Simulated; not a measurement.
**What other settings do to the phonons of TePtS monolayer, Janus**

Which inputs matter for the phonons of TePtS monolayer, Janus, and which break the run?

Method: DFT PBE, scalar-relativistic, plane waves, PAW.

This is a report of a sequence of runs, with most program output left out.

### 1. Starting point

The cell holds 3 atoms: 1 Pt, 1 S and 1 Te. Its edges and angles: a = 3.811 Å, b = 3.811 Å, c = 30.000 Å, α = 90.0°, β = 90.0°, γ = 120.0°. Vacuum lies along c.

### 2. Linear response at the zone centre

The cell comes from relaxations at this level that are not shown. The zone centre comes first: it holds the modes that light can see, as far as symmetry allows. The response to a homogeneous field gives the Born charges and the dielectric tensor, and its change with displacement the Raman tensors.

input.yaml

```yaml
crystal:
  lattice:
    - [3.8107060165, 0.0, 0.0]
    - [-1.9053530082, 3.3001682167, 0.0]
    - [0.0, 0.0, 30.0]
  atoms:
    - { symbol: Pt, position: [0.0, 0.0, 0.3349775758] }
    - { symbol: S, position: [0.3333333333, 0.6666666667, 0.37455889] }
    - { symbol: Te, position: [0.6666666667, 0.3333333333, 0.2871302009] }
  periodic: [true, true, false]
kpoints:
  mp_grid: { grid: [9, 9, 1] }
hamiltonian:
  xc: pbe
scf:
  occupations: { method: fixed }
output:
  eigenvalues: true
phonons:
  method: dfpt
  dielectric: true
  raman: true
```

Run with:

```sh
dft run input.yaml --threads 8 --pin off --max-ram 14336MiB --backend cpu --events-out ev --progress --plain --runs-dir out
```

It took 5.2 min on 8 threads of Intel Xeon Platinum 8488C (Sapphire Rapids), shared host; peak memory 3.7 GiB.

This step gave:

* gap on the k-mesh: 0.8928 eV
* sum-rule residual before enforcement: 1.58e-4 eV/Å²
* miss of the charge sum rule: 9.30e-4 e
* estimated error of the dielectric tensor: 0.01840
* estimated error of the Born charges: 0.01965 e
* point group: 3m
* area per atom: 4.192 Å²
* highest optical mode at the zone centre (no LO-TO term): 285.3 cm⁻¹
* lowest optical zone-centre mode: 167.3 cm⁻¹
* largest Born charge (third of the trace): 1.510 e

Without the LO-TO term. Patterns of degenerate modes are one choice out of their space. The modes at Γ (shares of kinetic energy by element, %):

```csv
mode,frequency (cm⁻¹),symmetry,Pt %,S %,Te %
1,0.0,acoustic,55,9,36
2,0.0,acoustic,55,9,36
3,0.0,acoustic,55,9,36
4,167.3,E,27,10,64
5,167.3,E,27,10,64
6,177.9,A1,32,4,64
7,240.9,E,18,81,1
8,240.9,E,18,81,1
9,285.3,A1,13,87,0
```

Displacements in mode 4 (167.3 cm⁻¹), the largest set to 1:
```
Pt1  0.04 -0.53  0.00
S2   0.06 -0.77  0.00
Te3 -0.07  1.00  0.00
```

Displacements in mode 7 (240.9 cm⁻¹), the largest set to 1:
```
Pt1 -0.05 -0.19  0.00
S2   0.27  1.00  0.00
Te3  0.01  0.04  0.00
```

Before it was imposed, the acoustic sum rule was missed by 1.6e-4 eV/Å² and the charge sum rule by 9.3e-4 e. Small misses are needed for a sound result but don't prove that mesh and cutoff are converged. The lowest optical mode is real, 167 cm⁻¹.

### 3. The dispersion

Stability and thermal properties need the whole zone. Linear response on a 3×3×1 q mesh gives force constants as far as a supercell of that size would, and the tensors from the zone-centre run are typed in so that the long-range dipole term is interpolated apart.

input.yaml, the sections that differ from step 2:

```yaml
phonons:
  method: dfpt
  qmesh: [3, 3, 1]
  temperatures: { t_max: 1000, t_step: 50 }
  qpath:
    path:
      - [0.0, 0.0, 0.0]
      - [0.5, 0.0, 0.0]
      - [0.33333333, 0.33333333, 0.0]
      - [0.0, 0.0, 0.0]
    npoints: 10
  isolated: true
  non_analytic_term:
    high_frequency_dielectric_tensor: [[4.8015, 0.0, 0.0], [0.0, 4.8015, 0.0], [0.0, 0.0, 1.1658]]
    born_effective_charges:
      - { species: Pt, tensor: [[2.2784, 0.0, 0.0], [0.0, 2.2784, 0.0], [0.0, 0.0, -0.0257]] }
      - { species: S, tensor: [[-2.1889, 0.0, 0.0], [0.0, -2.1889, 0.0], [0.0, 0.0, -0.0041]] }
      - { species: Te, tensor: [[-0.0895, 0.0, 0.0], [0.0, -0.0895, 0.0], [0.0, 0.0, 0.0299]] }
    source: "zone-centre run at this cell"
# crystal, kpoints, hamiltonian, scf, output: as in step 2
```

Wall time 67 s (8 threads); peak memory 2 GiB; 7.7 min of CPU time.

This step gave:

- sum-rule residual before enforcement: 1.87e-5 eV/Å²
- lowest frequency on the path: -10.04 cm⁻¹
- highest frequency on the path or at a solved wavevector: 285.3 cm⁻¹
- lowest mode on the q mesh (acoustic modes at Γ apart): 51.88 cm⁻¹

Frequencies (cm⁻¹) solved at each irreducible wavevector; negative means imaginary. Frequencies by wavevector, by row:

```csv
q in reciprocal lattice units,star,mode 1,mode 2,mode 3,mode 4,mode 5,mode 6,mode 7,mode 8,mode 9
0 0 0,1,0,0,0,167.3,167.3,177.9,240.9,240.9,285.3
0 0.3333 0,6,51.9,71.2,104.5,170.7,172.9,186.8,233,255.5,275.1
0.3333 0.3333 0,2,72.5,109.7,115.9,166.8,181.8,184.7,244.7,249.2,262.7
```

Symmetry leaves 3 wavevectors to solve. The lowest mode among them, the acoustic zeros apart, lies at q = (0, 0.333, 0) and is real, 51.9 cm⁻¹. Between them the interpolated path dips to 10i cm⁻¹.

### 4. Test: three SCF iterations

The change under test: three SCF iterations. The ground state may not be reached. Against the base run the input also has no typed dielectric and Born tensors and no q mesh.

input.yaml, the sections that differ from step 3:

```yaml
scf:
  occupations: { method: fixed }
  max_iter: 3
phonons:
  method: dfpt
# crystal, kpoints, hamiltonian, output: as in step 3
```

Wall time 1.7 s (8 threads); peak memory 0.91 GiB.

The program's message: “did not converge after 3 iterations: dr2 = 4.72e-2 (threshold 1.00e-10), under the density mixer `msr1`, which `scf.mixing.algorithm: auto` chose by the deck's other keys (type `scf.mixing.algorithm: …”

The fault put into the input: too few SCF iterations.

### 5. Test: a typed displacement of 0.002 Å

The change under test: a typed displacement of 0.002 Å. A short step drowns in force noise and a long one picks up anharmonic terms. Against the base run the input also has finite displacements, to which this key belongs, in place of linear response, in a 2×2×1 supercell, no typed dielectric and Born tensors and a 10×10×1 k mesh.

input.yaml, the sections that differ from step 4:

```yaml
kpoints:
  mp_grid: { grid: [10, 10, 1] }
scf:
  occupations: { method: fixed }
phonons:
  method: fd
  supercell: [2, 2, 1]
  temperatures: { t_max: 1000, t_step: 50 }
  qpath:
    path:
      - [0.0, 0.0, 0.0]
      - [0.5, 0.0, 0.0]
      - [0.33333333, 0.33333333, 0.0]
      - [0.0, 0.0, 0.0]
    npoints: 10
  amplitude: 0.002
# crystal, hamiltonian, output: as in step 4
```

The job ended after 56 s (8 threads; peak memory 5.2 GiB).

Numbers from this step:

```yaml
gap_on_the_k_mesh: 0.9408 eV
atoms_in_the_supercell: 12
sum_rule_residual_before_enforcement: 3.20e-4 eV/Å²
lowest_frequency_on_the_path: 0 cm⁻¹
highest_frequency_on_the_path_or_at_a_solved_wavevector: 285.2 cm⁻¹
mean_frequency: 169.1 cm⁻¹
highest_optical_mode_at_the_zone_centre_no_lo_to_term: 285.2 cm⁻¹
zero_point_energy_per_atom: 31.42 meV
heat_capacity_at_300_k: 23.38 J/(mol atoms K)
vibrational_entropy_at_300_k: 34.48 J/(mol atoms K)
```

Without the LO-TO term. Patterns of degenerate modes are one choice out of their space. Modes at Γ, with each element's share of the kinetic energy:

```csv
mode,frequency (cm⁻¹),symmetry,Pt %,S %,Te %
1,0.0,acoustic,55,9,36
2,0.0,acoustic,55,9,36
3,0.0,acoustic,55,9,36
4,167.3,E,27,10,63
5,167.3,E,27,10,63
6,177.9,A1,32,4,64
7,241.0,E,18,81,1
8,241.0,E,18,81,1
9,285.2,A1,13,87,0
```

With finite displacements and a typed displacement of 0.002 Å in place of linear response, the modes at Γ move by up to 0.1 cm⁻¹.

### 6. Test: cold smearing 0.2 eV

The change under test: cold smearing 0.2 eV. Against the base run the input also has a 2×2×1 q mesh, no typed dielectric and Born tensors and a 10×10×1 k mesh.

The program narrowed the width to 0.125 eV.

input.yaml, as its differences from that of step 5:

```diff
@@ -15,3 +15,3 @@
 scf:
-  occupations: { method: fixed }
+  occupations: { method: cold, width: 0.2 }
 output:
@@ -19,4 +19,4 @@
 phonons:
-  method: fd
-  supercell: [2, 2, 1]
+  method: dfpt
+  qmesh: [2, 2, 1]
   temperatures: { t_max: 1000, t_step: 50 }
@@ -29,2 +29 @@
     npoints: 10
-  amplitude: 0.002
```

Run time: 43 s. Hardware: 8 threads; peak memory 1.8 GiB; 4.9 min of CPU time.

Numbers from this step:

| Quantity | Value |
| --- | --- |
| sum-rule residual before enforcement | 1.18e-4 eV/Å² |
| lowest mode on the q mesh (acoustic modes at Γ apart) | 72.47 cm⁻¹ |
| edges of the widest gap between branches, on path and mesh | 120.3, 165.9 cm⁻¹ |

Frequencies (cm⁻¹) solved at each irreducible wavevector; negative means imaginary. Frequencies by wavevector, by row:

| q in reciprocal lattice units | star | mode 1 | mode 2 | mode 3 | mode 4 | mode 5 | mode 6 | mode 7 | mode 8 | mode 9 |
| --- | --- | --- | --- | --- | --- | --- | --- | --- | --- | --- |
| 0 0 0 | 1 | 0 | 0 | 0 | 167.3 | 167.3 | 177.9 | 241 | 241 | 285.2 |
| 0 -0.5 0 | 3 | 72.5 | 85.5 | 120.3 | 168.8 | 175.9 | 187.8 | 230.9 | 249.5 | 276.9 |

Without the LO-TO term. Patterns of degenerate modes are one choice out of their space. The modes at Γ (shares of kinetic energy by element, %):

| mode | frequency (cm⁻¹) | symmetry | Pt % | S % | Te % |
| --- | --- | --- | --- | --- | --- |
| 1 | 0.0 | acoustic | 55 | 9 | 36 |
| 2 | 0.0 | acoustic | 55 | 9 | 36 |
| 3 | 0.0 | acoustic | 55 | 9 | 36 |
| 4 | 167.3 | E | 27 | 10 | 63 |
| 5 | 167.3 | E | 27 | 10 | 63 |
| 6 | 177.9 | A1 | 32 | 4 | 64 |
| 7 | 241.0 | E | 18 | 81 | 1 |
| 8 | 241.0 | E | 18 | 81 | 1 |
| 9 | 285.2 | A1 | 13 | 87 | 0 |

With cold smearing 0.2 eV the modes at Γ move by up to 0.1 cm⁻¹.

### 7. Outcome

```json
{
 "highest optical mode at the zone centre (no LO-TO term), base": "285 cm⁻¹",
 "lowest optical zone-centre mode, base": "167 cm⁻¹",
 "highest optical mode at the zone centre (no LO-TO term), a typed displacement of 0.002 Å": "285 cm⁻¹",
 "lowest optical zone-centre mode, a typed displacement of 0.002 Å": "167 cm⁻¹",
 "highest optical mode at the zone centre (no LO-TO term), cold smearing 0.2 eV": "285 cm⁻¹",
 "lowest optical zone-centre mode, cold smearing 0.2 eV": "167 cm⁻¹"
}
```

With three SCF iterations the run did not converge: too few SCF iterations. With finite displacements and a typed displacement of 0.002 Å in place of linear response, the modes at Γ move by up to 0.1 cm⁻¹. With cold smearing 0.2 eV the modes at Γ move by up to 0.1 cm⁻¹. In a sheet or slab the interpolated bending branch near Γ is rough, since the rotational sum rule isn't imposed. Dielectric tensors refer to the cell with its vacuum. The program warns that the interpolation holds no quadrupole term, so branches close to Γ can be off in this crystal. Spin-orbit coupling is left out, which can matter for the heavy elements here. The starting cell was built on a prototype and not taken from a measurement. These are harmonic frequencies at zero temperature: anharmonic shifts, linewidths and thermal expansion are left out.

[Logs are printed without paths, hosts, clocks, repeated set-up lines and the standing remarks that a program may print on its own settings, such as how far it seeks lower states.]

[Hosts, paths, dates, database ids (printed as entryN), source tags and the programs' standing remarks are cut or masked in the printed files.]
